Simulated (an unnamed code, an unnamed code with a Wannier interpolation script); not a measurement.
# GaN (honeycomb monolayer): what limits a Wannier interpolation of GW

How do the Wannier model and the GW settings move the interpolated bands of GaN (honeycomb monolayer)?

Calculated with the unnamed code; maximally localised Wannier functions, PBE, plane waves, PAW.

## Step 1: The starting structure

The cell holds 2 atoms: 1 Ga and 1 N. Its edges and angles: a = 3.212 Å, b = 3.212 Å, c = 23.200 Å, α = 90.0°, β = 90.0°, γ = 120.0°. Vacuum lies along c.

As a file:

```
Ga N
1.0
     3.21215    0.00000    0.00000
    -1.60608    2.78180    0.00000
     0.00000    0.00000   23.20000
Ga N
1 1
Direct
  0.33333 0.66667 0.50000
  0.66667 0.33333 0.50000
```

The structure was relaxed with PBE. The structure was generated from a model, not taken from a measurement. The runs that relaxed it are not among those shown. The default PAW set here is soft_2. Its files were made with PBE. The Coulomb interaction is cut off across the vacuum.

## Step 2: Wannier model on 24×24×1

Localised functions give a small Hamiltonian that interpolates between mesh points at no cost.

The input, input.yaml:

```yaml
crystal:
  lattice:
    - [3.2121510414, 0.0, 0.0]
    - [-1.6060755207, 2.7818044026, 0.0]
    - [0.0, 0.0, 23.2]
  atoms:
    - { symbol: Ga, position: [0.3333333333, 0.6666666667, 0.4999999338] }
    - { symbol: "N", position: [0.6666666667, 0.3333333333, 0.5000000662] }
  periodic: [true, true, false]
kpoints:
  mp_grid: { grid: [12, 12, 1] }
hamiltonian:
  xc: pbe
scf:
  occupations: { method: fixed }
  n_extra_bands: 101
output:
  wannier:
    kmesh: [24, 24, 1]
    projections:
      - { species: Ga, l: s, shell: 4 }
      - { species: Ga, l: p, shell: 4 }
      - { species: "N", l: p, shell: 2 }
    minimise: true
    write_hr: true
    seedname: w
    conv_tol: 1.0e-07
    max_iter: 4000
    disentanglement:
      window: [-11.52, 10.59]
      frozen_window: [-11.52, -0.24]
      conv_tol: 1.0e-08
```

Launch:

```
$ dft run input.yaml --threads 12 --pin off --max-ram 27648MiB --backend cpu --events-out ev --progress --plain --runs-dir out
```

Numbers of over 12 decimals in the logs are rounded to 6 here.

Output:

```text
Warning: the atoms were moved onto the symmetric positions of the space group found under crystal.symmetry.tolerance 1.0e-5 (fractional; no operation is sought that the atoms, as they stand in a round, miss by more than twice it, and no atom is moved by as much as it), and the run uses the moved positions. Before a round's move an operation carried an atom to 3.07e-6 Å from where it should land, the largest such dist [...]
scf.n_extra_bands = 101 over 9 filled bands (N_el = 18.0): the run solves 110 bands
Engine: dft, x86_64-unknown-linux-gnu
Pseudopotentials: kind: paw
Pseudopotential: Ga, paw, valence charge 13, recommended cutoff 420 eV (normal), Ga.paw
Pseudopotential: N, paw, valence charge 5, recommended cutoff 420 eV (normal), N.paw
Functional definition: PBE
  parameter kappa = 0.804
  parameter beta = 0.066725
  exchange = pbe_x(kappa = kappa, mu = beta*pi^2/3)
  correlation = pbe_c(beta = beta)
Crystal: 2 atoms, lattice volume = 207.305 Å³
Basis set: ecut = 420 eV, 4085 PW (Γ)
Bands: 110, of which v1, the nominal top of the filled ones, is band 9 counted from 1 (8 counted from 0)
Symmetry: 12 space group operations
Space group: P-6m2 (ITA 187), of the structure as read, at distance tolerance 5.9e-5 Å
k-points: 19 of 144 (time reversal used)
Non-local potential: Ga, projectors of the file, l = 0: 2, l = 1: 2, l = 2: 3, l = 3: 1
Non-local potential: N, projectors of the file, l = 0: 2, l = 1: 2, l = 2: 1
PAW form: soft (Blöchl's): semilocal exchange-correlation on the pseudo side does not see the compensation charge
PAW one-centre angular grid: Ga, 590 points (default); XC on 64 Gauss nodes
PAW one-centre angular grid: N, 110 points (default); XC on 64 Gauss nodes
Initial density: superposition of atomic densities (neutral atoms: chi_scale 0, normalization atom), corrected by the library's trained network
Initial wavefunctions: pseudopotential atomic-orbital guess
Functional: x = pbe(κ = 0.804, μ = 0.219515), c = pbe(β = 0.066725)
SCF iter   1: F=—  HF=-4167.205703 eV  |F-HF|=—  |Δ(HF+E_count)|=         —  Δρ=1.84e-3  dr2=6.06e-3  ethr=1.77e-3  ⟨swp⟩=4.4  Hψ=6790  notcnv=0  defer=1871
preconditioner: auto → none  [insulator: Δε(μ)=2.090 eV  Ē_g=35.295 eV  n_scr=12 (ndim 8)  ℏωp=10.9 eV  f_vac=0.816  ε∞_Penn≈1.1]
SCF iter   2: F=—  HF=-4167.206483 eV  |F-HF|=—  |Δ(HF+E_count)|=   7.80e-4  Δρ=1.12e-3  dr2=2.54e-3  ethr=3.36e-5  ⟨swp⟩=3.6  Hψ=2633  notcnv=0  defer=1881
SCF iter   3: F=—  HF=-4167.206208 eV  |F-HF|=—  |Δ(HF+E_count)|=   2.75e-4  Δρ=4.20e-4  dr2=2.13e-4  ethr=1.41e-5  ⟨swp⟩=2.2  Hψ=429  notcnv=0  defer=1881
SCF iter   4: F=—  HF=-4167.206487 eV  |F-HF|=—  |Δ(HF+E_count)|=   2.79e-4  Δρ=4.17e-5  dr2=2.84e-6  ethr=1.19e-6  ⟨swp⟩=2.5  Hψ=486  notcnv=0  defer=1881
SCF iter   5: F=—  HF=-4167.206482 eV  |F-HF|=—  |Δ(HF+E_count)|=   4.21e-6  Δρ=1.40e-5  dr2=2.66e-7  ethr=1.58e-8  ⟨swp⟩=3.0  Hψ=1854  notcnv=0  defer=1881
iter 6 met the thresholds in force, and the SCF goes on: an eigenvalue changes by 10.78 meV, over its tolerance of 10.00 meV (output.eigenvalues, Limitations)
SCF iter   6: F=-4167.206485 eV  HF=-4167.206485 eV  |F-HF|=7.86e-8  |Δ(HF+E_count)|=   2.55e-6  Δρ=6.32e-6  dr2=3.77e-8  ethr=5.56e-10  ⟨swp⟩=15.5  Hψ=22120  notcnv=0
SCF iter   7: F=-4167.206485 eV  HF=-4167.206485 eV  |F-HF|=3.80e-10  |Δ(HF+E_count)|=   2.20e-8  Δρ=1.35e-6  dr2=1.77e-9  ethr=2.10e-10  ⟨swp⟩=5.8  Hψ=10248  notcnv=0
SCF 1 converged in 7 iterations: F = -4167.206485 eV  dr2 = 1.77e-9
[...]
NSCF: frozen V_eff on 64 k-points
the Wannier pass solved 64 of the 576 points of its mesh, and has the states at the others by symmetry: states obtained by the crystal's operations at points that were solved too leave a residual of 6.65e-13 eV (read by the count's bands and the next), within 8.33e-6 eV
SCF converged after 7 iterations
an eigenvalue changed by more than its tolerance at an iteration that met the thresholds in force, so the SCF went on 1 time: the last check found none over its tolerance
Free energy (F): -4167.206485 eV
Harris-Foulkes:  -4167.206485 eV  (|F-HF|=3.80e-10)
Internal energy: -4167.206485 eV  (E = F + TS)
E sigma→0 (E₀):  -4167.206485 eV
Fermi energy:    -5.295311 eV
--- Per-component energies (eV) ---
  E_band       = -269.383103
  E_kinetic    = 244.505169
  E_local      = -19321.114024  (includes V_loc(G=0)·N_el)
  E_nonlocal   = 472.860473
  E_hartree    = 9450.392544
  E_xc         = -127.693989
  E_vxc        = -132.423752  (∫ρ·V_xc dr)
  E_paw        = -2118.376824  (= ΣΔE_a)
  E_vpaw       = -433.996248  (= ΣTr[D̂ρ^β])
  E_aug_tail   = -0.000032  (compensation charges beyond the density's cutoff)
  E_ewald      = 7232.220199
  E_smearing   = -0.000000  (= −TS)
  E_closure    = -0.000000  (closes the sum)
  Σ components = -4167.206485   (vs F -4167.206485, Δ=0.00e0)
--- Band table (eV; the first three rows and the last of 19) ---
  k-point 0: bands = [... 5 lower, -17.7600, -7.8633, -5.5951, -5.5951, -3.1413, -0.5257 (-0.5294°), -0.1436 (-0.1699°), 0.6228, ... 97 higher]
  k-point 1: bands = [... 5 lower, -17.7225, -7.7539, -6.2207, -5.7365, -2.6812, -0.4309 (-0.4339°), 0.0305 (-0.0021°), 0.7322, ... 97 higher]
  k-point 2: bands = [... 5 lower, -17.6045, -7.4584, -7.4369, -6.1014, -1.8911, -0.1842 (-0.1855°), 0.5053 (0.4570°), 1.0470, ... 97 higher]
  k-point 18: bands = [... 5 lower, -16.2288, -10.8445, -9.5390, -5.2953, -0.2262, 2.0836, 3.5787, 4.0432, ... 97 higher]
  ° read free of the cell's end (the report's vacuum.weakly_bound_levels)
Wannier search: line search 1 of at most 4000: gauge-dependent spread (as the search counts it) 4.8899357 Å², largest recent change 1.3e0 Å² and fall left 2.0e-3 Å² against conv_tol 1.0e-7 Å², 0 stops escaped
```

The job ended after 16 s (12 threads of Intel Xeon 6975P-C (Granite Rapids), shared host; peak memory 4.8 GiB; 2.5 min of CPU time).

This step gave:

| Property | Result |
| --- | --- |
| gauge-invariant spread | 14.51 Å² |
| diagonal spread | 0.1053 Å² |
| off-diagonal spread | 2.221 Å² |
| total spread | 16.84 Å² |
| least projectability | 0.2533 |
| localisation steps | 43 |
| disentanglement steps | 652 |
| r.m.s. interpolation error | 1.05e-4 eV |
| r.m.s. error near the gap | 1.33e-4 eV |

Near the gap the model misses directly solved bands by 0.1 meV r.m.s. and by 1 meV at most in the window tested. This tests the starting bands, not the corrections carried with them.

## Step 3: Wannier model on 12×12×1

Changes to input.yaml since step 2:

```diff
@@ -18,3 +18,3 @@
   wannier:
-    kmesh: [24, 24, 1]
+    kmesh: [12, 12, 1]
     projections:
```

Output:

```text
[...]
Crystal: 2 atoms, lattice volume = 207.305 Å³
Basis set: ecut = 420 eV, 4085 PW (Γ)
Bands: 110, of which v1, the nominal top of the filled ones, is band 9 counted from 1 (8 counted from 0)
Symmetry: 12 space group operations
[...]
k-points: 19 of 144 (time reversal used)
[...]
SCF iter   1: F=—  HF=-4167.205703 eV  |F-HF|=—  |Δ(HF+E_count)|=         —  Δρ=1.84e-3  dr2=6.06e-3  ethr=1.77e-3  ⟨swp⟩=4.4  Hψ=6790  notcnv=0  defer=1871
[...]
SCF iter   7: F=-4167.206485 eV  HF=-4167.206485 eV  |F-HF|=3.80e-10  |Δ(HF+E_count)|=   2.20e-8  Δρ=1.35e-6  dr2=1.77e-9  ethr=2.10e-10  ⟨swp⟩=5.8  Hψ=10248  notcnv=0
SCF 1 converged in 7 iterations: F = -4167.206485 eV  dr2 = 1.77e-9
[...]
NSCF: frozen V_eff on 22 k-points
[...]
SCF converged after 7 iterations
[...]
Free energy (F): -4167.206485 eV
[...]
Internal energy: -4167.206485 eV  (E = F + TS)
E sigma→0 (E₀):  -4167.206485 eV
Fermi energy:    -5.295311 eV
[...]
--- Band table (eV; the first three rows and the last of 19) ---
  k-point 0: bands = [... 5 lower, -17.7600, -7.8633, -5.5951, -5.5951, -3.1413, -0.5257 (-0.5294°), -0.1436 (-0.1699°), 0.6228, ... 97 higher]
  k-point 1: bands = [... 5 lower, -17.7225, -7.7539, -6.2207, -5.7365, -2.6812, -0.4309 (-0.4339°), 0.0305 (-0.0021°), 0.7322, ... 97 higher]
  k-point 2: bands = [... 5 lower, -17.6045, -7.4584, -7.4369, -6.1014, -1.8911, -0.1842 (-0.1855°), 0.5053 (0.4570°), 1.0470, ... 97 higher]
  k-point 18: bands = [... 5 lower, -16.2288, -10.8445, -9.5390, -5.2953, -0.2262, 2.0836, 3.5787, 4.0432, ... 97 higher]
  ° read free of the cell's end (the report's vacuum.weakly_bound_levels)
[...]
```

It took 7.7 s on 12 threads; peak memory 1.6 GiB.

This step gave:

```
gauge-invariant spread     : 13.70 Å²
diagonal spread            : 0.1047 Å²
off-diagonal spread        : 2.229 Å²
total spread               : 16.03 Å²
least projectability       : 0.2585
localisation steps         : 42
disentanglement steps      : 220
r.m.s. interpolation error : 6.38e-4 eV
r.m.s. error near the gap  : 7.94e-4 eV
```

Near the gap the model misses directly solved bands by 0.8 meV r.m.s. and by 4 meV at most in the window tested. This tests the starting bands, not the corrections carried with them.

Frozen up to 5.05 eV; above it the model need not follow the bands. The electronic bands at the labelled points (eV, zero at the valence-band top; v1 is the highest filled band, c1 the lowest empty one):

```tsv
point	v3	v2	v1	c1	c2	c3	c4
Γ	-2.57	-0.30	-0.30	2.15	4.77	10.93	10.93
halfway	-3.51	-1.66	-1.26	4.16	5.42	8.83	13.11
M	-6.07	-2.08	-0.34	4.77	5.24	8.64	15.39
halfway	-5.86	-3.15	-0.19	4.92	6.42	8.82	13.16
K	-5.55	-4.24	0.00	5.07	7.38	9.49	11.30
halfway	-3.89	-1.93	-1.39	4.75	5.46	8.78	13.14
Γ	-2.57	-0.30	-0.30	2.15	4.77	10.93	10.93
```

The same for Kohn-Sham, solved directly:

```tsv
point	v3	v2	v1	c1	c2	c3	c4
Γ	-2.57	-0.30	-0.30	2.15	4.77	5.15	5.92
M	-6.07	-2.08	-0.34	4.77	5.23	8.25	9.23
K	-5.55	-4.24	0.00	5.07	7.38	8.87	9.34
Γ	-2.57	-0.30	-0.30	2.15	4.77	5.15	5.92
```

The first set of electronic bands as a text plot (rows in eV, shown from -6.1 to 8.2 only):

```
    7.9 |
    7.3 |                            ++++++++
    6.7 |                          ++        ++
    6.1 |                         +            +++
    5.5 |       ++++++++  ++++++++             ++++++++++
    4.9 |+++++++      +++++++++++++++++++++++++     ++   ++++++++
    4.3 |         ++++                                +++
    3.7 |       ++                                       ++
    3.1 |     ++                                           ++
    2.5 | ++++                                               +++
    1.9 |+                                                      +
    1.3 |
    0.7 |
    0.2 |                           *********
   -0.4 |*******        ************         *****         ******
   -1.0 |   **  ********                          **     **
   -1.6 |     **  ******                            *****  **
   -2.2 |   ******      ********                  ****   ****
   -2.8 |***    **              ***            ***    ***    ****
   -3.4 |         **               **        **
   -4.0 |           **               ********       **
   -4.6 |                                         **
   -5.2 |             **                     *****
   -5.8 |               *********************
         Γ                   M           K                      Γ
```

## Step 4: A faulty Wannier input

Changes to input.yaml since step 3:

```diff
@@ -19,6 +19,3 @@
     kmesh: [12, 12, 1]
-    projections:
-      - { species: Ga, l: s, shell: 4 }
-      - { species: Ga, l: p, shell: 4 }
-      - { species: "N", l: p, shell: 2 }
+    projections: [{ species: "N", l: p, shell: 2 }]
     minimise: true
```

Output:

```text
Warning: the atoms were moved onto the symmetric positions of the space group found under crystal.symmetry.tolerance 1.0e-5 (fractional; no operation is sought that the atoms, as they stand in a round, miss by more than twice it, and no atom is moved by as much as it), and the run uses the moved positions. Before a round's move an operation carried an atom to 3.07e-6 Å from where it should land, the largest such dist [...]
scf.n_extra_bands = 101 over 9 filled bands (N_el = 18.0): the run solves 110 bands
Engine: dft, x86_64-unknown-linux-gnu
Pseudopotentials: kind: paw
Pseudopotential: Ga, paw, valence charge 13, recommended cutoff 420 eV (normal), Ga.paw
Pseudopotential: N, paw, valence charge 5, recommended cutoff 420 eV (normal), N.paw
Functional definition: PBE
  parameter kappa = 0.804
  parameter beta = 0.066725
  exchange = pbe_x(kappa = kappa, mu = beta*pi^2/3)
  correlation = pbe_c(beta = beta)
Crystal: 2 atoms, lattice volume = 207.305 Å³
Basis set: ecut = 420 eV, 4085 PW (Γ)
Bands: 110, of which v1, the nominal top of the filled ones, is band 9 counted from 1 (8 counted from 0)
Symmetry: 12 space group operations
Space group: P-6m2 (ITA 187), of the structure as read, at distance tolerance 5.9e-5 Å
k-points: 19 of 144 (time reversal used)
Non-local potential: Ga, projectors of the file, l = 0: 2, l = 1: 2, l = 2: 3, l = 3: 1
Non-local potential: N, projectors of the file, l = 0: 2, l = 1: 2, l = 2: 1
PAW form: soft (Blöchl's): semilocal exchange-correlation on the pseudo side does not see the compensation charge
PAW one-centre angular grid: Ga, 590 points (default); XC on 64 Gauss nodes
[...]
Free energy (F): -4167.206485 eV
Harris-Foulkes:  -4167.206485 eV  (|F-HF|=3.80e-10)
Internal energy: -4167.206485 eV  (E = F + TS)
E sigma→0 (E₀):  -4167.206485 eV
Fermi energy:    -5.295311 eV
--- Per-component energies (eV) ---
  E_band       = -269.383103
  E_kinetic    = 244.505169
  E_local      = -19321.114024  (includes V_loc(G=0)·N_el)
  E_nonlocal   = 472.860473
  E_hartree    = 9450.392544
  E_xc         = -127.693989
  E_vxc        = -132.423752  (∫ρ·V_xc dr)
  E_paw        = -2118.376824  (= ΣΔE_a)
  E_vpaw       = -433.996248  (= ΣTr[D̂ρ^β])
  E_aug_tail   = -0.000032  (compensation charges beyond the density's cutoff)
  E_ewald      = 7232.220199
  E_smearing   = -0.000000  (= −TS)
  E_closure    = -0.000000  (closes the sum)
  Σ components = -4167.206485   (vs F -4167.206485, Δ=0.00e0)
--- Band table (eV; the first three rows and the last of 19) ---
  k-point 0: bands = [... 5 lower, -17.7600, -7.8633, -5.5951, -5.5951, -3.1413, -0.5257 (-0.5294°), -0.1436 (-0.1699°), 0.6228, ... 97 higher]
  k-point 1: bands = [... 5 lower, -17.7225, -7.7539, -6.2207, -5.7365, -2.6812, -0.4309 (-0.4339°), 0.0305 (-0.0021°), 0.7322, ... 97 higher]
  k-point 2: bands = [... 5 lower, -17.6045, -7.4584, -7.4369, -6.1014, -1.8911, -0.1842 (-0.1855°), 0.5053 (0.4570°), 1.0470, ... 97 higher]
  k-point 18: bands = [... 5 lower, -16.2288, -10.8445, -9.5390, -5.2953, -0.2262, 2.0836, 3.5787, 4.0432, ... 97 higher]
  ° read free of the cell's end (the report's vacuum.weakly_bound_levels)
WARN: one of the run's output files is refused, and neither it nor the files that depend on it are written in full: <dir> frozen window holds 5 > num_wann = 3 bands at ik = 0 (ik counts from 0, the k-points of the .win, .mmn and .eig files from 1)
Error: <dir> frozen window holds 5 > num_wann = 3 bands at ik = 0 (ik counts from 0, the k-points of the .win, .mmn and .eig files from 1)
[key lines of the parts left out:]
SCF converged after 7 iterations
```

It took 8 s on 12 threads; peak memory 1.6 GiB.

The run ended with an error after its SCF cycle had converged; no result of it is taken.

The program's message: “Error: <dir> frozen window holds 5 > num_wann = 3 bands at ik = 0 (ik counts from 0, the k-points of the .win, .mmn and .eig files from 1)”

The fault put into this input: trial orbitals that do not span the target bands.

(Part 1 of 2 ends here.)

[Paths, hosts, dates, memory and timing lines, banners, echoed tables and standing remarks are left out of the program output.]

[Logs are printed without paths, hosts, clocks, repeated set-up lines and the standing remarks that a program may print on its own settings, such as how far it seeks lower states.]

[Runs of the session that timed out or met a known fault of the program may be left out.]

[Hosts, paths, dates, database ids (printed as entryN), source tags and the programs' standing remarks are cut or masked in the printed files.]
